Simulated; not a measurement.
# Converging the field response of a Li2S (111) film, part 3 of 3

Aim: a convergence study of the equivalent conductor thickness of a Li2S (111) film, with the cost of each setting.

Plane-wave DFT, PBE, built-in PAW (the session's first sound run).

So far, equivalent conductor thickness p/(ε₀AE) (Å): step 2 (single point, setting first choice, PBE) 8.27; step 16 (single point, box 26.3 Å (run 6), PBE) 8.17; step 17 (run, box 26.3 Å (run 6), PBE) 8.26; step 18 (run, box 26.3 Å (run 7), PBE) 8.27; step 19 (LDA) 8.32.

### 20. Single point, box 26.3 Å (run 8)

This step: plane-wave DFT, r2SCAN, built-in PAW.

The input, input.yaml:

```yaml
crystal:
  lattice:
    - [4.04465079, 0.0, 0.0]
    - [-2.02232539, 3.50277033, 0.0]
    - [0.0, 0.0, 26.2561088494]
  atoms:
    - { symbol: Li, position: [0.66666667, 0.33333333, 0.3427773724] }
    - { symbol: S, position: [0.33333333, 0.66666667, 0.3742218979] }
    - { symbol: Li, position: [0.0, 0.0, 0.4056664234] }
    - { symbol: Li, position: [0.33333333, 0.66666667, 0.4685554745] }
    - { symbol: S, position: [0.0, 0.0, 0.5] }
    - { symbol: Li, position: [0.66666667, 0.33333333, 0.5314445255] }
    - { symbol: Li, position: [0.0, 0.0, 0.5943335766] }
    - { symbol: S, position: [0.66666667, 0.33333333, 0.6257781021] }
    - { symbol: Li, position: [0.33333333, 0.66666667, 0.6572226276] }
kpoints:
  mp_grid: { grid: [6, 6, 1] }
hamiltonian:
  xc: r2scan
scf:
  occupations: { method: fixed }
  convergence: { dr2_threshold: 1.0e-10 }
efield:
  axis: 3
  dipole_correction: true
  ramp_position: 0.97
  ramp_width: 0.06
  amplitude: 0.1
output:
  write_potential: true
  write_density: true
  volumetric_format: npy
```

Run with:

```bash
$ dft run input.yaml --threads 2 --pin off --max-ram 3072MiB --backend cpu --events-out ev --progress --plain --runs-dir out
```

Numbers of over 12 decimals in the logs are rounded to 6 here.

Output:

```text
[...]
Crystal: 9 atoms, lattice volume = 371.983 Å³
Basis set: ecut = 500 eV, 9521 PW (Γ), exchange–correlation on 120×120×768 points (64 copies of the dense FFT grid, shifted against one another)
Bands: 27, of which v1, the nominal top of the filled ones, is band 18 counted from 1 (17 counted from 0)
Symmetry: 6 space group operations
k-points: 7 of 36 (time reversal used)
[...]
k-point 0: bands = [... 14 lower, -2.0583, -2.0583, -1.8545, -1.8545, 1.4425, 1.9902, 2.3189, 3.3811, ... 5 higher]
  k-point 1: bands = [... 14 lower, -2.4803, -2.2683, -2.2074, -2.0037, 1.7570, 2.2925, 2.6562, 3.6960, ... 5 higher]
  k-point 2: bands = [... 14 lower, -2.8375, -2.6323, -2.3110, -2.2987, 2.5094, 2.9015, 3.3008, 3.6655, ... 5 higher]
  k-point 6: bands = [... 14 lower, -3.3844, -2.8718, -2.7556, -2.6019, 3.7436, 3.9081, 4.2517, 4.6967, ... 5 higher]
[key lines of the parts left out:]
SCF converged after 12 iterations
Free energy (F): -3961.089401 eV
Fermi energy:    -1.854474 eV
Dipole field:    D = 0.030742 V/Å  (p = 0.063196 e·Å, saw-weighted, corrected)
```

It took 16 s on 2 threads of Arm Neoverse V2, shared host; peak memory 0.96 GiB.

The dipole corresponds to a conductor 8.072 Å thick, -2.37 % from the first choice, at 4.1 times its CPU time.

### 21. Run, box 26.3 Å (run 8)

This step: plane-wave DFT, PBE, norm-conserving.

input.yaml: that of step 20 with these lines changed.

```diff
@@ -18,3 +18,4 @@
 hamiltonian:
-  xc: r2scan
+  xc: pbe
+  pseudopotentials: { kind: nc }
 scf:
```

Output:

```text
[...]
Crystal: 9 atoms, lattice volume = 371.983 Å³
Basis set: ecut = 1034.032677 eV, 28181 PW (Γ)
Bands: 27, of which v1, the nominal top of the filled ones, is band 18 counted from 1 (17 counted from 0)
Symmetry: 6 space group operations
k-points: 7 of 36 (time reversal used)
[...]
k-point 0: bands = [... 14 lower, -1.8670, -1.8670, -1.6633, -1.6633, 1.1440, 1.6323, 2.2087, 3.1056, ... 5 higher]
  k-point 1: bands = [... 14 lower, -2.2908, -2.0790, -2.0128, -1.8136, 1.4535, 1.9264, 2.5498, 3.4850, ... 5 higher]
  k-point 2: bands = [... 14 lower, -2.6323, -2.4423, -2.1126, -2.1086, 2.1733, 2.5366, 2.9669, 3.5025, ... 5 higher]
  k-point 6: bands = [... 14 lower, -3.1736, -2.6794, -2.5482, -2.4045, 3.3686, 3.5354, 3.8854, 4.3383, ... 5 higher]
[key lines of the parts left out:]
SCF converged after 13 iterations
Free energy (F): -2091.073101 eV
Fermi energy:    -1.663336 eV
Dipole field:    D = 0.031486 V/Å  (p = 0.064725 e·Å, saw-weighted, corrected)
```

The job ended after 15 s (2 threads; peak memory 1 GiB; 30 s of CPU time).

The dipole corresponds to a conductor 8.267 Å thick, -0.00 % from the first choice, at 3.9 times its CPU time.

### 22. Single point, box 26.3 Å (run 9)

This step: plane-wave DFT, PBE, JTH PAW.

input.yaml: that of step 21 with these lines changed.

```diff
@@ -19,3 +19,3 @@
   xc: pbe
-  pseudopotentials: { kind: nc }
+  pseudopotentials: { kind: paw, source: jth }
 scf:
```

Output:

```text
[...]
k-point 0: bands = [... 14 lower, -1.8276, -1.8276, -1.6232, -1.6232, 1.1780, 1.6667, 2.2264, 3.1283, ... 5 higher]
  k-point 1: bands = [... 14 lower, -2.2529, -2.0405, -1.9743, -1.7743, 1.4877, 1.9607, 2.5675, 3.5068, ... 5 higher]
  k-point 2: bands = [... 14 lower, -2.5960, -2.4052, -2.0746, -2.0705, 2.2072, 2.5706, 3.0002, 3.5267, ... 5 higher]
  k-point 6: bands = [... 14 lower, -3.1382, -2.6437, -2.5117, -2.3681, 3.4025, 3.5696, 3.9198, 4.3754, ... 5 higher]
[key lines of the parts left out:]
SCF converged after 13 iterations
Free energy (F): -3945.442831 eV
Fermi energy:    -1.623167 eV
Dipole field:    D = 0.031496 V/Å  (p = 0.064746 e·Å, saw-weighted, corrected)
```

Elapsed: 21 s, on 2 threads; peak memory 1.3 GiB.

The dipole corresponds to a conductor 8.270 Å thick, +0.03 % from the first choice, at 5.4 times its CPU time.

### 23. Side by side

Times are for 2 threads of Arm Neoverse V2, shared host. The runs compared:

```csv
no.,setting,equivalent conductor thickness p/(ε₀AE) (Å),time,memory (GiB)
1,first choice,8.267,4 s,0.46
2,cutoff 250 eV,8.261,2 s,0.34
3,cutoff 330 eV,8.268,3 s,0.38
4,cutoff 600 eV,8.268,7.4 s,0.63
5,mesh 1x1,9.748,1.1 s,0.34
6,mesh 2x2,8.461,1.2 s,0.43
7,mesh 3x3,8.283,2.2 s,0.43
8,mesh 12x12,8.268,11 s,0.55
9,vacuum 10 Å,8.255,3 s,0.39
10,vacuum 14 Å,8.268,3.8 s,0.43
11,vacuum 26 Å,8.267,5.5 s,0.53
12,field 0.005 V/Å,8.267,4.1 s,0.46
13,field 0.03 V/Å,8.266,4 s,0.45
14,field 0.3 V/Å,8.283,4.3 s,0.46
15,SCF threshold 1e-04 eV,8.168,3.7 s,0.45
16,SCF threshold 1e-06 eV,8.264,4 s,0.45
17,SCF threshold 1e-08 eV,8.267,4.2 s,0.46
18,"LDA, built-in PAW (420 eV)",8.324,4.1 s,0.46
19,"r2SCAN, built-in PAW (500 eV)",8.072,16 s,0.96
20,"PBE, norm-conserving (1034 eV)",8.267,15 s,1.0
21,"PBE, JTH PAW (1170 eV)",8.270,21 s,1.3
```

### 24. What came out

```yaml
equivalent_conductor_thickness_first_choice: 8.267 Å
equivalent_conductor_thickness_cutoff_600_ev: 8.268 Å
equivalent_conductor_thickness_mesh_1x1: 9.748 Å
equivalent_conductor_thickness_mesh_2x2: 8.461 Å
equivalent_conductor_thickness_vacuum_26_a: 8.267 Å
equivalent_conductor_thickness_scf_threshold_1e_04_ev: 8.168 Å
equivalent_conductor_thickness_lda_dft_paw_420_ev: 8.324 Å
equivalent_conductor_thickness_r2scan_dft_paw_500_ev: 8.072 Å
```

**Reading.** The first choice gives 8.27 Å. Numerical settings off by more than 1 % against it: mesh 1x1 (+17.9 %), mesh 2x2 (+2.3 %) and SCF threshold 1e-04 eV (-1.2 %). The cheapest single change that stays within 0.5 % is cutoff 250 eV, at 50 % of the CPU time. Functionals and files move it by +0.7 % (LDA, built-in PAW (420 eV)), -2.4 % (r2SCAN, built-in PAW (500 eV)), under 0.1 % (PBE, norm-conserving (1034 eV)) and under 0.1 % (PBE, JTH PAW (1170 eV)). The film is symmetric and its atoms are held, so the dipole is the electronic response to the field alone. Times of a few seconds on a shared host rank the settings only roughly. In 1 run of the series (vacuum 10 Å) the program warns that electrons reach the sawtooth's ramp, which makes dipole and work function less sure.

[Logs are printed without paths, hosts, clocks, repeated set-up lines and the standing remarks that a program may print on its own settings, such as how far it seeks lower states.]

[Hosts, paths, dates, database ids (printed as entryN), source tags and the programs' standing remarks are cut or masked in the printed files.]

[Maps of the electrostatic potential energy from the program leave out the sawtooth potential of an applied field or a dipole correction, so their vacuum need not be flat; planar profiles and work functions include it.]
